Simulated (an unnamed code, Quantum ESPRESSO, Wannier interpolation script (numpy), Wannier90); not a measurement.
# 2H MoI2 monolayer: anomalous Hall and Nernst conductivities from Wannier functions, part 2 of 3

How large a transverse current does the Berry curvature of 2H MoI2 monolayer drive, and how does it follow the filling?

Quantum ESPRESSO and Wannier90; PBE with U = 1 eV on Mo, plane waves, spinors with spin–orbit coupling; Wannier interpolation.

So far. Step 4 (The state with spin–orbit coupling): The run ends ferromagnetic, in the typed pattern.

**8. Wannier90**

Level of this step: PBE+U plane-wave DFT on spinors with spin-orbit coupling, PseudoDojo norm-conserving fully relativistic potentials; Wannier functions (Wannier90).

The subspace is chosen for smoothness across the zone with the frozen states kept; with no localisation steps the functions are the projections of the trial orbitals on that subspace.

w.win

```
num_wann = 28
num_bands = 94
exclude_bands = 1-8
dis_win_max = 17.84
dis_froz_max = 3.88
dis_num_iter = 100
dis_conv_tol = 1e-7
dis_mix_ratio = 0.8
num_iter = 0
conv_tol = 1e-6
conv_window = 4
num_print_cycles = 50
guiding_centres = true
spinors = true
spn_formatted = true
write_u_matrices = true
begin projections
f=0.000000,-0.000000,0.500000:s;d
f=0.333333,0.666667,0.606399:s;p
f=0.333333,0.666667,0.393601:s;p
end projections
begin unit_cell_cart
ang
 3.85455619 0.00000000 0.00000000
 -1.92727810 3.33814358 0.00000000
 0.00000000 0.00000000 16.79000000
end unit_cell_cart
begin atoms_frac
Mo 0.00000000 -0.00000000 0.50000000
I 0.33333333 0.66666667 0.60639860
I 0.33333333 0.66666667 0.39360140
end atoms_frac
mp_grid = 4 4 1
begin kpoints
 0.0000000000 0.0000000000 0.0000000000
 0.0000000000 0.2500000000 0.0000000000
 0.0000000000 0.5000000000 0.0000000000
 ... (the rest of the uniform mesh)
end kpoints
```

Command:

```console
$ OMP_NUM_THREADS=1 mpirun -n 4 wannier90.x w > wannier90.out
```

What it wrote:

```text
[excerpt: banners, tables of k-points and intermediate centres left out]
                                    SYSTEM
                                    ------
                              Lattice Vectors (Ang)
                    a_1     3.854556   0.000000   0.000000
                    a_2    -1.927278   3.338144   0.000000
                    a_3     0.000000   0.000000  16.790000
                   Unit Cell Volume:     216.03797  (Ang^3)
                        Reciprocal-Space Vectors (Ang^-1)
                    b_1     1.630067   0.941120  -0.000000
                    b_2     0.000000   1.882239   0.000000
                    b_3     0.000000  -0.000000   0.374222
 *----------------------------------------------------------------------------*
 |   Site       Fractional Coordinate          Cartesian Coordinate (Ang)     |
 +----------------------------------------------------------------------------+
 | mo   1   0.00000   0.00000   0.50000   |    0.00000   0.00000   8.39500    |
 | i    1   0.33333   0.66667   0.60640   |   -0.00000   2.22543  10.18143    |
 | i    2   0.33333   0.66667   0.39360   |   -0.00000   2.22543   6.60857    |
 *----------------------------------------------------------------------------*
                                ------------
                                K-POINT GRID
                                ------------
             Grid size =  4 x  4 x  1      Total points =   16
 *---------------------------------- MAIN ------------------------------------*
 |  Number of Wannier Functions               :                28             |
 |  Number of Objective Wannier Functions     :                28             |
[... cut ...]
 | Iter  Delta Spread     RMS Gradient      Spread (Ang^2)            |<-- CONV
 +--------------------------------------------------------------------+<-- CONV
 Initial State
      0     0.531E+02     0.0000000000       53.1071321009             <-- CONV
 Final State
  WF centre and spread    1  ( -0.000634,  0.000360,  8.394997 )     3.03704063
  WF centre and spread    2  ( -0.003269,  0.001895,  8.394996 )     2.79963457
  WF centre and spread    3  (  0.000012, -0.000007,  8.395000 )     1.47265822
  WF centre and spread    4  (  0.000012, -0.000007,  8.395000 )     1.74103738
  WF centre and spread    5  ( -0.000000, -0.002280,  8.395000 )     1.54009572
  WF centre and spread    6  ( -0.000001, -0.008249,  8.395000 )     1.76860403
  WF centre and spread    7  (  0.000000,  0.002337,  8.395000 )     1.54010252
  WF centre and spread    8  (  0.000000,  0.008403,  8.395000 )     1.76862357
  WF centre and spread    9  ( -0.000002, -0.070898,  8.395000 )     1.49863692
  WF centre and spread   10  ( -0.000038, -0.099929,  8.395000 )     1.95166740
  WF centre and spread   11  ( -0.000005,  0.071082,  8.395000 )     1.49866397
  WF centre and spread   12  ( -0.000069,  0.100366,  8.395000 )     1.95194767
  WF centre and spread   13  ( -0.000019,  2.225440, 10.169900 )     1.29082327
  WF centre and spread   14  ( -0.000028,  2.225445, 10.169332 )     1.29011761
  WF centre and spread   15  ( -0.000031,  2.225446, 10.210084 )     2.26535327
  WF centre and spread   16  ( -0.000164,  2.225524, 10.200644 )     2.21690174
  WF centre and spread   17  ( -0.000009,  2.224332, 10.173391 )     2.04810783
  WF centre and spread   18  ( -0.000094,  2.223575, 10.189823 )     2.05518576
  WF centre and spread   19  ( -0.000009,  2.226612, 10.173438 )     2.04800201
  WF centre and spread   20  ( -0.000035,  2.227448, 10.190029 )     2.05472257
  WF centre and spread   21  ( -0.000019,  2.225440,  6.620100 )     1.29082293
  WF centre and spread   22  ( -0.000028,  2.225445,  6.620668 )     1.29011710
  WF centre and spread   23  ( -0.000031,  2.225446,  6.579916 )     2.26535255
  WF centre and spread   24  ( -0.000164,  2.225524,  6.589356 )     2.21690046
  WF centre and spread   25  ( -0.000009,  2.224332,  6.616608 )     2.04810631
  WF centre and spread   26  ( -0.000094,  2.223574,  6.600177 )     2.05518438
  WF centre and spread   27  ( -0.000010,  2.226612,  6.616561 )     2.04800053
  WF centre and spread   28  ( -0.000035,  2.227449,  6.599971 )     2.05472116
  Sum of centres and spreads ( -0.004770, 35.610718,235.059991 )    53.10713208
         Spreads (Ang^2)       Omega I      =    40.551459736
        ================       Omega D      =     0.076698721
                               Omega OD     =    12.478973644
    Final Spread (Ang^2)       Omega Total  =    53.107132101
 Writing checkpoint file w.chk... done
 *---------------------------------------------------------------------------*
 |                               PLOTTING                                    |
 *---------------------------------------------------------------------------*
 All done: wannier90 exiting
```

Numbers from this step:

- gauge-invariant spread: 40.55 Å²
- diagonal spread: 0.07670 Å²
- off-diagonal spread: 12.48 Å²
- total spread: 53.11 Å²

**9. Check of the interpolation**

Before any sum the model is held against the path.

w.win

```
(the same file with)
geninterp = true
```

Command:

```console
$ OMP_NUM_THREADS=1 postw90.x w > geninterp.out
```

What it wrote:

```text
[excerpt: banners, tables of k-points and intermediate centres left out]
                                    SYSTEM
                                    ------
                              Lattice Vectors (Ang)
                    a_1     3.854556   0.000000   0.000000
                    a_2    -1.927278   3.338144   0.000000
                    a_3     0.000000   0.000000  16.790000
                   Unit Cell Volume:     216.03797  (Ang^3)
                        Reciprocal-Space Vectors (Ang^-1)
                    b_1     1.630067   0.941120  -0.000000
                    b_2     0.000000   1.882239   0.000000
                    b_3     0.000000  -0.000000   0.374222
 *----------------------------------------------------------------------------*
 |   Site       Fractional Coordinate          Cartesian Coordinate (Ang)     |
 +----------------------------------------------------------------------------+
 | mo   1   0.00000   0.00000   0.50000   |    0.00000   0.00000   8.39500    |
 | i    1   0.33333   0.66667   0.60640   |   -0.00000   2.22543  10.18143    |
 | i    2   0.33333   0.66667   0.39360   |   -0.00000   2.22543   6.60857    |
 *----------------------------------------------------------------------------*
 *-------------------------------- POSTW90 -----------------------------------*
 |  Number of Wannier Functions               :                28             |
 |  Number of electrons per state             :                 1             |
 |  Scissor shift applied to conduction bands :             0.000             |
 |  Number of valence bands                   :       not defined             |
 |  Fermi energy (eV)                         :             0.000             |
 |  Output verbosity (1=low, 5=high)          :                 1             |
[... cut ...]
 *----------------------------------------------------------------------------*
 *----------------------------------------------------------------------------*
 *------------------------Generic Band Interpolation--------------------------*
 |  Compute Properties at given k-points      :                 T             |
 |  Calculate band gradients                  :                 F             |
 |  Write data into a single file             :                 T             |
 *----------------------------------------------------------------------------*
 *---------------------------------- K-MESH ----------------------------------*
 +----------------------------------------------------------------------------+
 |                    Distance to Nearest-Neighbour Shells                    |
 |                    ------------------------------------                    |
 |          Shell             Distance (Ang^-1)          Multiplicity         |
 |          -----             -----------------          ------------         |
 +----------------------------------------------------------------------------+
 | The b-vectors are chosen automatically                                     |
 | The following shells are used:                       1,  2                 |
 +----------------------------------------------------------------------------+
 |                        Shell   # Nearest-Neighbours                        |
 |                        -----   --------------------                        |
 |                          1               2                                 |
 |                          2               6                                 |
 +----------------------------------------------------------------------------+
 | Completeness relation is fully satisfied [Eq. (B1), PRB 56, 12847 (1997)]  |
 +----------------------------------------------------------------------------+
 |                  b_k Vectors (Ang^-1) and Weights (Ang^2)                  |
 |                  ----------------------------------------                  |
 |            No.         b_k(x)      b_k(y)      b_k(z)        w_b           |
 |            ---        --------------------------------     --------        |
 +----------------------------------------------------------------------------+
 |                           b_k Directions (Ang^-1)                          |
 |                           -----------------------                          |
 |            No.           x           y           z                         |
 |            ---        --------------------------------                     |
 +----------------------------------------------------------------------------+
 Reading restart information from file w.chk :
 written on   at 20:39:26 ... done
 *---------------------------------------------------------------------------*
 |                      Generic Band Interpolation routines                  |
 *---------------------------------------------------------------------------*
 |                                All done.                                  |
 *---------------------------------------------------------------------------*
 *===========================================================================*
 *===========================================================================*
 All done: postw90 exiting
```

Wannier model against the run's bands. Electronic bands along the path, in eV, zero at the Fermi level; # counts the bands kept:

| point | #13 | #14 | #15 | #16 | #17 | #18 | #19 | #20 |
| --- | --- | --- | --- | --- | --- | --- | --- | --- |
| Γ | -1.86 | -0.63 | -0.27 | -0.09 | 0.09 | 0.31 | 0.64 | 0.94 |
| halfway | -2.30 | -0.81 | -0.61 | -0.52 | 0.20 | 0.73 | 0.94 | 0.94 |
| M | -2.29 | -0.98 | -0.82 | -0.59 | 0.95 | 1.08 | 1.29 | 1.49 |
| halfway | -2.05 | -0.93 | -0.53 | -0.40 | 0.78 | 0.93 | 1.17 | 1.51 |
| K | -1.73 | -1.25 | -0.10 | 0.09 | 0.35 | 0.69 | 1.29 | 1.35 |
| halfway | -2.33 | -0.79 | -0.67 | -0.53 | 0.19 | 0.85 | 0.88 | 0.89 |
| Γ | -1.86 | -0.63 | -0.27 | -0.09 | 0.09 | 0.31 | 0.64 | 0.94 |

The same for DFT:

| point | #13 | #14 | #15 | #16 | #17 | #18 | #19 | #20 |
| --- | --- | --- | --- | --- | --- | --- | --- | --- |
| Γ | -1.86 | -0.63 | -0.27 | -0.09 | 0.09 | 0.31 | 0.64 | 0.94 |
| M | -2.29 | -0.98 | -0.82 | -0.59 | 0.95 | 1.08 | 1.29 | 1.49 |
| K | -1.77 | -1.26 | -0.04 | 0.01 | 0.32 | 0.63 | 1.28 | 1.29 |
| Γ | -1.86 | -0.63 | -0.27 | -0.09 | 0.09 | 0.31 | 0.64 | 0.94 |

Numbers from this step:

```yaml
miss_along_the_path_near_the_fermi_energy_r_m_s: 0.027 eV
miss_along_the_path_near_the_fermi_energy_largest: 0.0892 eV
```

**10. Hall conductivity by postw90**

postw90 sums the same curvature point by point at zero temperature, here on a coarse mesh as a check of size and sign.

w.win

```
(the same file with)
berry = true
berry_task = ahc
berry_kmesh = 48 48 1
berry_curv_adpt_kmesh = 5
berry_curv_adpt_kmesh_thresh = 50
fermi_energy_min = 0.6376
fermi_energy_max = 2.6376
fermi_energy_step = 0.1
```

Command:

```console
$ OMP_NUM_THREADS=1 mpirun -n 4 postw90.x w > ahc.out
```

What it wrote:

```text
[excerpt: banners, tables of k-points and intermediate centres left out]
                                    SYSTEM
                                    ------
                              Lattice Vectors (Ang)
                    a_1     3.854556   0.000000   0.000000
                    a_2    -1.927278   3.338144   0.000000
                    a_3     0.000000   0.000000  16.790000
                   Unit Cell Volume:     216.03797  (Ang^3)
                        Reciprocal-Space Vectors (Ang^-1)
                    b_1     1.630067   0.941120  -0.000000
                    b_2     0.000000   1.882239   0.000000
                    b_3     0.000000  -0.000000   0.374222
 *----------------------------------------------------------------------------*
 |   Site       Fractional Coordinate          Cartesian Coordinate (Ang)     |
 +----------------------------------------------------------------------------+
 | mo   1   0.00000   0.00000   0.50000   |    0.00000   0.00000   8.39500    |
 | i    1   0.33333   0.66667   0.60640   |   -0.00000   2.22543  10.18143    |
 | i    2   0.33333   0.66667   0.39360   |   -0.00000   2.22543   6.60857    |
 *----------------------------------------------------------------------------*
 *-------------------------------- POSTW90 -----------------------------------*
 |  Number of Wannier Functions               :                28             |
 |  Number of electrons per state             :                 1             |
 |  Scissor shift applied to conduction bands :             0.000             |
 |  Number of valence bands                   :       not defined             |
 |  Fermi energy     :      21 steps from    0.638 to    2.638 eV             |
 |  Output verbosity (1=low, 5=high)          :                 1             |
[... cut ...]
 ==========     0.0000    -0.0000   -68.4719
 Fermi energy (ev):    1.6376
  Points triggering refinement:    0( 0.00%)
 AHC (S/cm)       x          y          z
 ==========    -0.0000     0.0000  -154.3648
 Fermi energy (ev):    1.7376
  Points triggering refinement:    9( 0.39%)
 AHC (S/cm)       x          y          z
 ==========    -0.0000     0.0000  -245.2096
 Fermi energy (ev):    1.8376
  Points triggering refinement:    9( 0.39%)
 AHC (S/cm)       x          y          z
 ==========    -0.0000     0.0000  -269.2135
 Fermi energy (ev):    1.9376
  Points triggering refinement:   12( 0.52%)
 AHC (S/cm)       x          y          z
 ==========     0.0000     0.0000  -264.2226
 Fermi energy (ev):    2.0376
  Points triggering refinement:    6( 0.26%)
 AHC (S/cm)       x          y          z
 ==========     0.0000    -0.0000  -183.7512
 Fermi energy (ev):    2.1376
  Points triggering refinement:    0( 0.00%)
 AHC (S/cm)       x          y          z
 ==========    -0.0000    -0.0000  -151.6217
 Fermi energy (ev):    2.2376
  Points triggering refinement:   10( 0.43%)
 AHC (S/cm)       x          y          z
 ==========    -0.0000    -0.0000  -102.2017
 Fermi energy (ev):    2.3376
  Points triggering refinement:    0( 0.00%)
 AHC (S/cm)       x          y          z
 ==========     0.0000    -0.0000  -159.8935
 Fermi energy (ev):    2.4376
  Points triggering refinement:    5( 0.22%)
 AHC (S/cm)       x          y          z
 ==========     0.0000    -0.0000   -48.9139
 Fermi energy (ev):    2.5376
  Points triggering refinement:   14( 0.61%)
 AHC (S/cm)       x          y          z
 ==========    -0.0000    -0.0000   -58.2259
 Fermi energy (ev):    2.6376
  Points triggering refinement:   51( 2.21%)
 AHC (S/cm)       x          y          z
 ==========     0.0000    -0.0000     2.8005
 *===========================================================================*
 *===========================================================================*
 All done: postw90 exiting
```

T = 0 K, mesh [48, 48, 1]. Table of anomalous Hall conductivity, xy by shift of the Fermi energy, zero at the Fermi energy typed for the model:

| shift of the Fermi energy (eV) | anomalous Hall conductivity, xy (e²/h) |
| --- | --- |
| -1.000 | 0.057 |
| -0.900 | 0.009 |
| -0.800 | 0.046 |
| -0.700 | 0.53 |
| -0.600 | -0.338 |
| -0.500 | -0.217 |
| -0.400 | -0.21 |
| -0.300 | -0.306 |
| -0.200 | -0.312 |
| -0.100 | -0.297 |
| 0.000 | -0.669 |
| 0.100 | -1.06 |
| 0.200 | -1.17 |
| 0.300 | -1.15 |
| 0.400 | -0.797 |
| 0.500 | -0.657 |
| 0.600 | -0.443 |
| 0.700 | -0.693 |
| 0.800 | -0.212 |
| 0.900 | -0.252 |
| 1.000 | 0.012 |

The scan is centred on the Fermi energy typed for the model. At zero temperature and on this coarse mesh it is a rough check.

(Continued in part 3 of 3.)

[Logs and program files are shortened in this print: banners, set-up blocks, solver, clock and traceback lines can be left out without a mark of their own.]

[Logs are printed without paths, hosts, clocks, repeated set-up lines and the standing remarks that a program may print on its own settings, such as how far it seeks lower states.]

[Hosts, paths, dates, database ids (printed as entryN), source tags and the programs' standing remarks are cut or masked in the printed files.]

[Where a cell is said to come from a database of computed structures, the database is the Materials Project.]

[Lattice constants of own cells that a recipe calls measured were typed without a cited source.]

[This study's Quantum ESPRESSO runs used version 7.5.]
